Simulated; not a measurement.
## Sn wire along [100], 21 atoms a period, H-terminated: bands by functional and under strain

What gap, if any, does the Sn wire along [100], 21 atoms a period, H-terminated have, and how does it change with the functional and under strain?

Calculated with an electronic-structure code; DFT PBE, plane waves, PAW; relaxation of a wire's period; PAW set soft_1, in the first sound run; inputs show where later runs differ.

**1. Set-up**

The cell holds 41 atoms: 21 Sn and 20 H. Cell: a = 18.796 Å, b = 18.796 Å, c = 6.650 Å, α = 90.0°, β = 90.0°, γ = 90.0°. Vacuum lies along a and b. The structure's axis is c.

**2. Relaxation of atoms and period**

Band widths follow the bond lengths, so the wire is relaxed first. The atoms and the third cell vector are free; the box across stays fixed as vacuum. A Fermi-Dirac smearing is set since the result may be a metal. The pressure printed is a third of the stress's trace over the whole box, vacuum included; only the stress along the axis is relaxed.

File input.yaml:

```yaml
crystal:
  lattice:
    - [18.796, 0.0, 0.0]
    - [0.0, 18.796, 0.0]
    - [0.0, 0.0, 6.65]
  atoms:
    - { symbol: Sn, position: [0.323093369, 0.323093369, 0.0] }
    - { symbol: Sn, position: [0.323093369, 0.67689205, 0.0] }
    - { symbol: Sn, position: [0.49999271, 0.49999271, 0.0] }
    - { symbol: Sn, position: [0.67689205, 0.323093369, 0.0] }
    - { symbol: Sn, position: [0.67689205, 0.67689205, 0.0] }
    - { symbol: H, position: [0.180889551, 0.534688232, 0.098065719] }
    - { symbol: H, position: [0.465297188, 0.819095868, 0.098065719] }
    - { symbol: H, position: [0.534688232, 0.180889551, 0.098065719] }
    - { symbol: H, position: [0.819095868, 0.465297188, 0.098065719] }
    - { symbol: H, position: [0.269339221, 0.269339221, 0.151934281] }
    - { symbol: H, position: [0.730646198, 0.730646198, 0.151934281] }
    - { symbol: Sn, position: [0.234643699, 0.58844238, 0.25] }
    - { symbol: Sn, position: [0.41154304, 0.41154304, 0.25] }
    - { symbol: Sn, position: [0.41154304, 0.76534172, 0.25] }
    - { symbol: Sn, position: [0.58844238, 0.234643699, 0.25] }
    - { symbol: Sn, position: [0.58844238, 0.58844238, 0.25] }
    - { symbol: Sn, position: [0.76534172, 0.41154304, 0.25] }
    - { symbol: H, position: [0.180889551, 0.642196528, 0.401934281] }
    - { symbol: H, position: [0.357788891, 0.819095868, 0.401934281] }
    - { symbol: H, position: [0.642196528, 0.180889551, 0.401934281] }
    - { symbol: H, position: [0.819095868, 0.357788891, 0.401934281] }
    - { symbol: Sn, position: [0.323093369, 0.49999271, 0.5] }
    - { symbol: Sn, position: [0.49999271, 0.323093369, 0.5] }
    - { symbol: Sn, position: [0.49999271, 0.67689205, 0.5] }
    - { symbol: Sn, position: [0.67689205, 0.49999271, 0.5] }
    - { symbol: H, position: [0.180889551, 0.357788891, 0.598065719] }
    - { symbol: H, position: [0.357788891, 0.180889551, 0.598065719] }
    - { symbol: H, position: [0.642196528, 0.819095868, 0.598065719] }
    - { symbol: H, position: [0.819095868, 0.642196528, 0.598065719] }
    - { symbol: Sn, position: [0.234643699, 0.41154304, 0.75] }
    - { symbol: Sn, position: [0.41154304, 0.234643699, 0.75] }
    - { symbol: Sn, position: [0.41154304, 0.58844238, 0.75] }
    - { symbol: Sn, position: [0.58844238, 0.41154304, 0.75] }
    - { symbol: Sn, position: [0.58844238, 0.76534172, 0.75] }
    - { symbol: Sn, position: [0.76534172, 0.58844238, 0.75] }
    - { symbol: H, position: [0.269339221, 0.730646198, 0.848065719] }
    - { symbol: H, position: [0.730646198, 0.269339221, 0.848065719] }
    - { symbol: H, position: [0.180889551, 0.465297188, 0.901934281] }
    - { symbol: H, position: [0.465297188, 0.180889551, 0.901934281] }
    - { symbol: H, position: [0.534688232, 0.819095868, 0.901934281] }
    - { symbol: H, position: [0.819095868, 0.534688232, 0.901934281] }
kpoints:
  mp_grid: { grid: [1, 1, 13] }
scf:
  occupations: { method: fermi_dirac, width: 0.05 }
hamiltonian:
  xc: pbe
  pseudopotentials: { kind: paw, paw: { folder: soft_1 } }
relax:
  cell: { fix: [a, b, alpha, beta, gamma] }
  max_steps: 45
  f_tol: 0.03
```

Run with:

```console
dft run input.yaml --threads 8 --pin off --max-ram 16384MiB --backend cpu --events-out ev --progress --plain --runs-dir out
```

Numbers of over 12 decimals in the logs are rounded to 6 here.

Output:

```text
Engine: dft, x86_64-unknown-linux-gnu
Pseudopotentials: kind: paw
Pseudopotential: Sn, paw, valence charge 14, recommended cutoff 420 eV (normal), soft_1/Sn.paw
Pseudopotential: H, paw, valence charge 1, recommended cutoff 420 eV (normal), soft_1/H.paw
Functional definition: PBE
  parameter kappa = 0.804
  parameter beta = 0.066725
  exchange = pbe_x(kappa = kappa, mu = beta*pi^2/3)
  correlation = pbe_c(beta = beta)
Crystal: 41 atoms, lattice volume = 2349.376 Å³
Basis set: ecut = 420 eV, 45963 PW (Γ), exchange–correlation on 256×256×90 points (8 copies of the dense FFT grid, shifted against one another)
Bands: 198, of which v1, the nominal top of the filled ones, is band 157 counted from 1 (156 counted from 0)
Symmetry: 8 space group operations
Space group: P-42m (ITA 111), of the structure as read, at distance tolerance 1.3e-4 Å
k-points: 7 of 13
Non-local potential: Sn, projectors of the file, l = 0: 2, l = 1: 2, l = 2: 2, l = 3: 1
Non-local potential: H, projectors of the file, l = 0: 2, l = 1: 1
PAW form: soft (Blöchl's): semilocal exchange-correlation on the pseudo side does not see the compensation charge
PAW one-centre angular grid: Sn, 590 points (default); XC on 64 Gauss nodes
PAW one-centre angular grid: H, 110 points (default); XC on 64 Gauss nodes
Initial density: superposition of atomic densities (neutral atoms: chi_scale 0, normalization atom)
Initial wavefunctions: pseudopotential atomic-orbital guess
Functional: x = pbe(κ = 0.804, μ = 0.219515), c = pbe(β = 0.066725)
SCF iter   1: F=—  HF=-126824.269844 eV  |F-HF|=—  |Δ(HF+E_count)|=         —  Δρ=2.82e-2  dr2=1.98e1  ethr=3.10e-3  ⟨swp⟩=6.9  Hψ=6250  notcnv=0  defer=54
preconditioner: auto → Resta (q_TF=auto, 1.951 Å⁻¹)  ε∞=2.0  [insulator: Δε(μ)=1.230 eV  Ē_g=7.896 eV  σ=0.050 eV  W_gap=1.00  n_scr=304 (ndim 8)  ℏωp=7.8 eV  f_vac=0.532  D(μ)=0.00/eV (n_scr^D=0)  ε∞_Penn≈2.0  vacuum switching on, ρ_ref=4.5e-3 e/Å³]
SCF iter   2: F=—  HF=-126819.646607 eV  |F-HF|=—  |Δ(HF+E_count)|=    4.62e0  Δρ=1.07e-2  dr2=4.18e0  ethr=3.10e-3  ⟨swp⟩=3.1  Hψ=2016  notcnv=0  defer=217
SCF iter   3: F=—  HF=-126819.085968 eV  |F-HF|=—  |Δ(HF+E_count)|=   5.61e-1  Δρ=4.49e-3  dr2=2.39e0  ethr=1.33e-3  ⟨swp⟩=3.3  Hψ=1954  notcnv=0  defer=219
SCF iter   4: F=—  HF=-126818.736999 eV  |F-HF|=—  |Δ(HF+E_count)|=   3.49e-1  Δρ=1.40e-3  dr2=1.22e-1  ethr=7.62e-4  ⟨swp⟩=4.0  Hψ=1539  notcnv=0  defer=219
SCF iter   5: F=—  HF=-126818.738638 eV  |F-HF|=—  |Δ(HF+E_count)|=   1.64e-3  Δρ=5.11e-4  dr2=6.25e-3  ethr=3.88e-5  ⟨swp⟩=2.3  Hψ=2002  notcnv=0  defer=214
SCF iter   6: F=—  HF=-126818.743721 eV  |F-HF|=—  |Δ(HF+E_count)|=   5.08e-3  Δρ=1.29e-4  dr2=5.98e-4  ethr=1.99e-6  ⟨swp⟩=2.0  Hψ=1535  notcnv=0  defer=214
SCF iter   7: F=—  HF=-126818.744324 eV  |F-HF|=—  |Δ(HF+E_count)|=   6.02e-4  Δρ=3.51e-5  dr2=7.27e-5  ethr=1.90e-7  ⟨swp⟩=2.0  Hψ=2270  notcnv=0  defer=214
SCF iter   8: F=—  HF=-126818.743854 eV  |F-HF|=—  |Δ(HF+E_count)|=   4.70e-4  Δρ=1.25e-5  dr2=4.33e-6  ethr=2.31e-8  ⟨swp⟩=2.0  Hψ=2297  notcnv=0  defer=214
SCF iter   9: F=—  HF=-126818.743864 eV  |F-HF|=—  |Δ(HF+E_count)|=   1.02e-5  Δρ=3.64e-6  dr2=5.60e-7  ethr=1.38e-9  ⟨swp⟩=3.0  Hψ=2531  notcnv=0  defer=214
SCF iter  10: F=-126818.743865 eV  HF=-126818.743865 eV  |F-HF|=3.49e-9  |Δ(HF+E_count)|=   7.46e-7  Δρ=1.19e-6  dr2=7.52e-8  ethr=3.18e-11  ⟨swp⟩=5.3  Hψ=4992  notcnv=0
SCF 1 converged in 10 iterations: F = -126818.743865 eV  dr2 = 7.52e-8
  greatest PAW one-centre occupation: 0.991 electrons in one spin orbital (limit 2), on the Sn atom at site 33 (counted from 0), in its partial waves of l = 2
relax step   1: F+E_penalty+E_count = -126818.74386472 eV  Δ(F+E_penalty+E_count) = +0.000e0 eV  max|allowed force component| = 1.694e-1 eV/Å  Δτ_max = 0.0000 Å  P = -0.364 GPa  Ω = 2349.376 Å³  fix = [a, b, alpha, beta, gamma]  reactions: a -0.389, b -0.389 GPa  (10 SCF iters, dr2 threshold 1.00e-7 eV, accepted)
Crystal: 41 atoms, lattice volume = 2339.683 Å³
Basis set: ecut = 420 eV, 45747 PW (Γ), exchange–correlation on 256×256×90 points (8 copies of the dense FFT grid, shifted against one another)
Initial density: handed on by an earlier stage of this run
Initial wavefunctions: those handed on with the density
iter 1 solved again at ethr=2.28e-4 eV; its pass at ethr=3.10e-3 eV (dr2=7.16e-1 eV) is discarded
SCF iter   1: F=—  HF=-126818.735101 eV  |F-HF|=—  |Δ(HF+E_count)|=         —  Δρ=6.70e-3  dr2=7.25e-1  ethr=2.28e-4  ⟨swp⟩=5.6  Hψ=6201  notcnv=0  defer=3
preconditioner: auto → Resta (q_TF=auto, 1.952 Å⁻¹)  ε∞=1.5  [insulator: Δε(μ)=1.690 eV  Ē_g=19.003 eV  σ=0.050 eV  W_gap=1.00  n_scr=296 (ndim 8)  ℏωp=13.6 eV  f_vac=0.583  D(μ)=0.00/eV (n_scr^D=0)  ε∞_Penn≈1.5  vacuum switching on, ρ_ref=2.6e-2 e/Å³]
SCF iter   2: F=—  HF=-126818.633547 eV  |F-HF|=—  |Δ(HF+E_count)|=   1.02e-1  Δρ=3.30e-3  dr2=1.57e-1  ethr=2.28e-4  ⟨swp⟩=2.9  Hψ=1956  notcnv=0  defer=64
SCF iter   3: F=—  HF=-126818.627954 eV  |F-HF|=—  |Δ(HF+E_count)|=   5.59e-3  Δρ=4.86e-4  dr2=3.09e-2  ethr=5.00e-5  ⟨swp⟩=3.4  Hψ=1923  notcnv=0  defer=64
SCF iter   4: F=—  HF=-126818.623171 eV  |F-HF|=—  |Δ(HF+E_count)|=   4.78e-3  Δρ=2.37e-4  dr2=7.94e-3  ethr=9.83e-6  ⟨swp⟩=2.3  Hψ=1729  notcnv=0  defer=70
SCF iter   5: F=—  HF=-126818.622181 eV  |F-HF|=—  |Δ(HF+E_count)|=   9.90e-4  Δρ=1.05e-4  dr2=2.76e-4  ethr=2.53e-6  ⟨swp⟩=2.0  Hψ=1396  notcnv=0  defer=70
SCF iter   6: F=—  HF=-126818.621777 eV  |F-HF|=—  |Δ(HF+E_count)|=   4.04e-4  Δρ=3.39e-5  dr2=3.33e-5  ethr=8.79e-8  ⟨swp⟩=3.0  Hψ=2569  notcnv=0  defer=70
SCF iter   7: F=—  HF=-126818.621788 eV  |F-HF|=—  |Δ(HF+E_count)|=   1.06e-5  Δρ=1.15e-5  dr2=2.68e-6  ethr=1.06e-8  ⟨swp⟩=2.0  Hψ=1577  notcnv=0  defer=70
SCF iter   8: F=-126818.621790 eV  HF=-126818.621790 eV  |F-HF|=2.29e-8  |Δ(HF+E_count)|=   1.81e-6  Δρ=2.97e-6  dr2=2.61e-7  ethr=5.71e-10  ⟨swp⟩=5.0  Hψ=4187  notcnv=0
SCF 2 converged in 8 iterations: F = -126818.621790 eV  dr2 = 2.61e-7
  greatest PAW one-centre occupation: 0.990 electrons in one spin orbital (limit 2), on the Sn atom at site 2 (counted from 0), in its partial waves of l = 2
relax step   2: F+E_penalty+E_count = -126818.62178966 eV  Δ(F+E_penalty+E_count) = +1.221e-1 eV  max|allowed force component| = 7.398e-1 eV/Å  Δτ_max = 0.1914 Å  P = +0.301 GPa  Ω = 2339.683 Å³  energy of the carried Pulay correction = +9.009e-4 eV  fix = [a, b, alpha, beta, gamma]  (8 SCF iters, dr2 threshold 1.79e-6 eV, rejected (line search))
Crystal: 41 atoms, lattice volume = 2347.771 Å³
iter 1 solved again at ethr=9.10e-5 eV; its pass at ethr=3.10e-3 eV (dr2=2.86e-1 eV) is discarded
[...]
SCF iter   4: F=—  HF=-126819.018780 eV  |F-HF|=—  |Δ(HF+E_count)|=   1.09e-4  Δρ=6.95e-7  dr2=2.57e-8  ethr=8.52e-12  ⟨swp⟩=3.0  Hψ=1972  notcnv=0
SCF iter   5: F=—  HF=-126819.018787 eV  |F-HF|=—  |Δ(HF+E_count)|=   6.32e-6  Δρ=2.74e-7  dr2=5.09e-10  ethr=8.18e-12  ⟨swp⟩=2.7  Hψ=1728  notcnv=0
SCF iter   6: F=-126819.018789 eV  HF=-126819.018789 eV  |F-HF|=2.05e-7  |Δ(HF+E_count)|=   2.34e-6  Δρ=6.73e-8  dr2=8.22e-11  ethr=1.00e-12  ⟨swp⟩=5.9  Hψ=4284  notcnv=0
SCF 8 converged in 6 iterations: F = -126819.018789 eV  dr2 = 8.22e-11
relax step   8: F+E_penalty+E_count = -126819.01878931 eV  Δ(F+E_penalty+E_count) = -2.570e-4 eV  max|allowed force component| = 2.938e-2 eV/Å  Δτ_max = 0.0000 Å  P = -0.009 GPa  Ω = 2351.213 Å³  fix = [a, b, alpha, beta, gamma]  reactions: a -0.009, b -0.009 GPa  stress off target by 1.06e-2 GPa on what of the cell is left free  SCF on the basis re-selected at this cell (its energy is not comparable with the rows above)  (6 SCF iters)
basis re-selected at this cell: Δ(F+E_penalty+E_count) = -2.570e-4 eV, ΔP = +0.000 GPa vs the last step (what re-selecting the basis moved, of the pressure what is left beyond the Pulay correction that the steps carried, after the strain that the cell walked since its last selection, with what the two solves' SCF thresholds leave and, on support functions, any second-order correction that the steps lacked; it is no m [...]
SCF converged after 6 iterations
Free energy (F): -126819.018789 eV
Harris-Foulkes:  -126819.018789 eV  (|F-HF|=2.05e-7)
Internal energy: -126819.018789 eV  (E = F + TS)
E sigma→0 (E₀):  -126819.018789 eV
Entropy (-TS):   -0.000000 eV (-0.000 meV/atom)
Fermi energy:    -0.580220 eV
--- Per-component energies (eV) ---
  E_band       = -5134.780928
  E_kinetic    = 3774.830682
  E_local      = -124417.493237  (includes V_loc(G=0)·N_el)
  E_nonlocal   = 3053.971514
  E_hartree    = 60588.920434
  E_xc         = -2795.605776
  E_vxc        = -1882.030762  (∫ρ·V_xc dr)
  E_paw        = -91789.238183  (= ΣΔE_a)
  E_vpaw       = -6841.888820  (= ΣTr[D̂ρ^β])
  E_aug_tail   = -0.011539  (compensation charges beyond the density's cutoff)
  E_ewald      = 24765.607316
  E_smearing   = -0.000000  (= −TS)
  E_closure    = 0.000000  (closes the sum)
  Σ components = -126819.018789   (vs F -126819.018789, Δ=0.00e0)
--- Forces (eV/Å), atoms counted from 1 ---
  atom   1  Sn    -0.01213363    -0.01213363    -0.01215936
  atom   2  Sn    -0.01213363     0.01213363     0.01215936
  atom   3  Sn    -0.00000000     0.00000000     0.00000000
  atom   4  Sn     0.01213363    -0.01213363     0.01215936
  atom   5  Sn     0.01213363     0.01213363    -0.01215936
  atom   6  H      0.02136078     0.01975288     0.01722470
  atom   7  H     -0.01975288    -0.02136078     0.01722470
  atom   8  H      0.01975288     0.02136078     0.01722470
  atom   9  H     -0.02136078    -0.01975288     0.01722470
  atom  10  H      0.00081193     0.00081193     0.00368591
  atom  11  H     -0.00081193    -0.00081193     0.00368591
  atom  12  Sn    -0.02938033     0.00084827     0.01208424
  atom  13  Sn    -0.00383837    -0.00383837     0.01635339
  atom  14  Sn    -0.00084827     0.02938033     0.01208424
  atom  15  Sn     0.00084827    -0.02938033     0.01208424
  atom  16  Sn     0.00383837     0.00383837     0.01635339
  atom  17  Sn     0.02938033    -0.00084827     0.01208424
  atom  18  H      0.01324643    -0.01862255    -0.02146197
  atom  19  H      0.01862255    -0.01324643    -0.02146197
  atom  20  H     -0.01862255     0.01324643    -0.02146197
  atom  21  H     -0.01324643     0.01862255    -0.02146197
  atom  22  Sn    -0.01407376     0.00000000     0.00000000
  atom  23  Sn     0.00000000    -0.01407376     0.00000000
  atom  24  Sn     0.00000000     0.01407376    -0.00000000
  atom  25  Sn     0.01407376     0.00000000     0.00000000
  atom  26  H      0.01324643     0.01862255     0.02146197
  atom  27  H      0.01862255     0.01324643     0.02146197
  atom  28  H     -0.01862255    -0.01324643     0.02146197
  atom  29  H     -0.01324643    -0.01862255     0.02146197
  atom  30  Sn    -0.02938033    -0.00084827    -0.01208424
  atom  31  Sn    -0.00084827    -0.02938033    -0.01208424
  atom  32  Sn    -0.00383837     0.00383837    -0.01635339
  atom  33  Sn     0.00383837    -0.00383837    -0.01635339
  atom  34  Sn     0.00084827     0.02938033    -0.01208424
  atom  35  Sn     0.02938033     0.00084827    -0.01208424
  atom  36  H      0.00081193    -0.00081193    -0.00368591
  atom  37  H     -0.00081193     0.00081193    -0.00368591
  atom  38  H      0.02136078    -0.01975288    -0.01722470
  atom  39  H     -0.01975288     0.02136078    -0.01722470
  atom  40  H      0.01975288    -0.02136078    -0.01722470
  atom  41  H     -0.02136078     0.01975288    -0.01722470
  max |Σ_I F_I| component: 2.43e-17 eV/Å
--- Stress (GPa, compression-positive) ---
       -0.008686       0.000000       0.000000
        0.000000      -0.008686       0.000000
        0.000000       0.000000      -0.010635
  P = ⅓ Tr σ = -0.0093 GPa (-0.093 kbar)
--- Relaxed structure (7 steps of the walk, 6 accepted, 1 SCFs on fresh bases) ---
  F+E_penalty+E_count = -126819.01878931 eV   max|allowed force component| = 2.938e-2 eV/Å   (the final SCF, on the basis selected at the relaxed cell)
  cell:  # Å, volume = 2351.2130 Å³
    - [18.796, 0.0, 0.0]
    - [0.0, 18.796, 0]
    - [0.0, 0, 6.655200]
  atoms:
    - { symbol: Sn, position: [0.325859, 0.325859, -0.00173646] }
    - { symbol: Sn, position: [0.325859, 0.674127, 0.00173646] }
    - { symbol: Sn, position: [0.499993, 0.499993, 1.781487523467838e-19] }
    - { symbol: Sn, position: [0.674127, 0.325859, 0.00173646] }
    - { symbol: Sn, position: [0.674127, 0.674127, -0.00173646] }
    - { symbol: H, position: [0.175288, 0.544172, 0.132399] }
    - { symbol: H, position: [0.455813, 0.824698, 0.132399] }
    - { symbol: H, position: [0.544172, 0.175288, 0.132399] }
    - { symbol: H, position: [0.824698, 0.455813, 0.132399] }
    - { symbol: H, position: [0.272028, 0.272028, 0.147247] }
    - { symbol: H, position: [0.727957, 0.727957, 0.147247] }
    - { symbol: Sn, position: [0.239064, 0.592379, 0.262481] }
    - { symbol: Sn, position: [0.412704, 0.412704, 0.250162] }
    - { symbol: Sn, position: [0.407607, 0.760921, 0.262481] }
    - { symbol: Sn, position: [0.592379, 0.239064, 0.262481] }
    - { symbol: Sn, position: [0.587281, 0.587281, 0.250162] }
    - { symbol: Sn, position: [0.760921, 0.407607, 0.262481] }
    - { symbol: H, position: [0.193753, 0.649442, 0.423097] }
    - { symbol: H, position: [0.350543, 0.806232, 0.423097] }
    - { symbol: H, position: [0.649442, 0.193753, 0.423097] }
    - { symbol: H, position: [0.806232, 0.350543, 0.423097] }
    - { symbol: Sn, position: [0.324532, 0.499993, 0.5] }
    - { symbol: Sn, position: [0.499993, 0.324532, 0.5] }
    - { symbol: Sn, position: [0.499993, 0.675453, 0.5] }
    - { symbol: Sn, position: [0.675453, 0.499993, 0.5] }
    - { symbol: H, position: [0.193753, 0.350543, 0.576903] }
    - { symbol: H, position: [0.350543, 0.193753, 0.576903] }
    - { symbol: H, position: [0.649442, 0.806232, 0.576903] }
    - { symbol: H, position: [0.806232, 0.649442, 0.576903] }
    - { symbol: Sn, position: [0.239064, 0.407607, 0.737519] }
    - { symbol: Sn, position: [0.407607, 0.239064, 0.737519] }
    - { symbol: Sn, position: [0.412704, 0.587281, 0.749838] }
    - { symbol: Sn, position: [0.587281, 0.412704, 0.749838] }
    - { symbol: Sn, position: [0.592379, 0.760921, 0.737519] }
    - { symbol: Sn, position: [0.760921, 0.592379, 0.737519] }
    - { symbol: H, position: [0.272028, 0.727957, 0.852753] }
    - { symbol: H, position: [0.727957, 0.272028, 0.852753] }
    - { symbol: H, position: [0.175288, 0.455813, 0.867601] }
    - { symbol: H, position: [0.455813, 0.175288, 0.867601] }
    - { symbol: H, position: [0.544172, 0.824698, 0.867601] }
    - { symbol: H, position: [0.824698, 0.544172, 0.867601] }
```

Elapsed: 7.4 min, on 8 threads of AMD EPYC 7R43, shared host; peak memory 12 GiB; 58 min of CPU time.

Relaxation path:

```tsv
step	energy less that of the first step (eV)	largest force component (eV/Å)	pressure (GPa)	volume (Å³)
1	0.0000	0.1694	-0.36	2349.38
2	0.1221	0.7398	0.30	2339.68
3	-0.1825	0.0525	-0.11	2347.77
4	-0.2176	0.0450	-0.01	2350.67
5	-0.2487	0.0652	0.00	2355.60
6	-0.2643	0.0249	0.00	2353.73
7	-0.2747	0.0294	-0.01	2351.21
8*	-0.2749	0.0294	-0.01	2351.21
```

Relaxation steps marked * repeat the geometry before them on a plane-wave basis chosen anew for their cell, so energy and pressure can jump there. Relaxation step 2 was tried and not accepted.

Forces are held to the 8 operations that the run works with; a distortion that breaks them can't arise in this run.

```tsv
cell as run	before	after	change
c (Å)	6.650	6.655	+0.1 %
```

The atoms that moved most (Å, along periodic axes as changes of fractional coordinates times the final cell, across vacuum about the mean position):

```tsv
atom	dx	dy	dz	length
H20	0.136	0.242	0.141	0.311
H18	0.242	0.136	0.141	0.311
H26	0.242	-0.136	-0.141	0.311
H27	-0.136	0.242	-0.141	0.311
H28	0.136	-0.242	-0.141	0.311
H29	-0.242	0.136	-0.141	0.311
H21	-0.242	-0.136	0.141	0.311
H19	-0.136	-0.242	0.141	0.311
```

This step gave:

| Item | Value |
| --- | --- |
| cell length along the wire | 6.655 Å |

The cell's length comes to 6.655 Å with spin left out.

(Continued in part 2 of 3.)

[Logs are printed without paths, hosts, clocks, repeated set-up lines and the standing remarks that a program may print on its own settings, such as how far it seeks lower states.]

[Hosts, paths, dates, database ids (printed as entryN), source tags and the programs' standing remarks are cut or masked in the printed files.]
